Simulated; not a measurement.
```json
{"subject": "Phonons of TiAl in the B2 ordering", "lattice_ang": [[3.1562, 0.0, -0.0], [0.0, 3.1562, 0.0], [-0.0, -0.0, 3.1562]], "atoms": [["Al", 1.0, 0.0, 0.0], ["Ti", 0.5, 0.5, 0.5]], "method": "DFT PBEsol, scalar-relativistic, plane waves, PAW", "program": "unnamed code", "settings_of_one_run": "cutoff 420 eV, 8×8×8 k-mesh, Methfessel-Paxton occupations, smearing width 0.2 eV, 2×2×2 q-mesh", "cost": "5 runs, 13 s in all on 4 threads of Intel Xeon 6975P-C (Granite Rapids), shared host (the runs of this entry)", "notes": "The structure was built from a prototype and need not be the compound’s stable phase. The program’s warnings: vibrations at or below zero. The structure is a hand-built model. The structure was built by hand as an ordered model, and its stability against other phases was not tested.", "results": {"phonon_run_of_the_rows_without_a_label_of_their_own": "PBEsol, q 2×2×2, k 8×8×8", "softest_mode_on_the_q_mesh": "-117 cm⁻¹ at q = (0.5, 0.5, 0)", "highest_frequency_solved_or_plainly_interpolated": "343 cm⁻¹"}}
```

[Logs are printed without paths, hosts, clocks, repeated set-up lines and the standing remarks that a program may print on its own settings, such as how far it seeks lower states.]

[Hosts, paths, dates, database ids (printed as entryN), source tags and the programs' standing remarks are cut or masked in the printed files.]
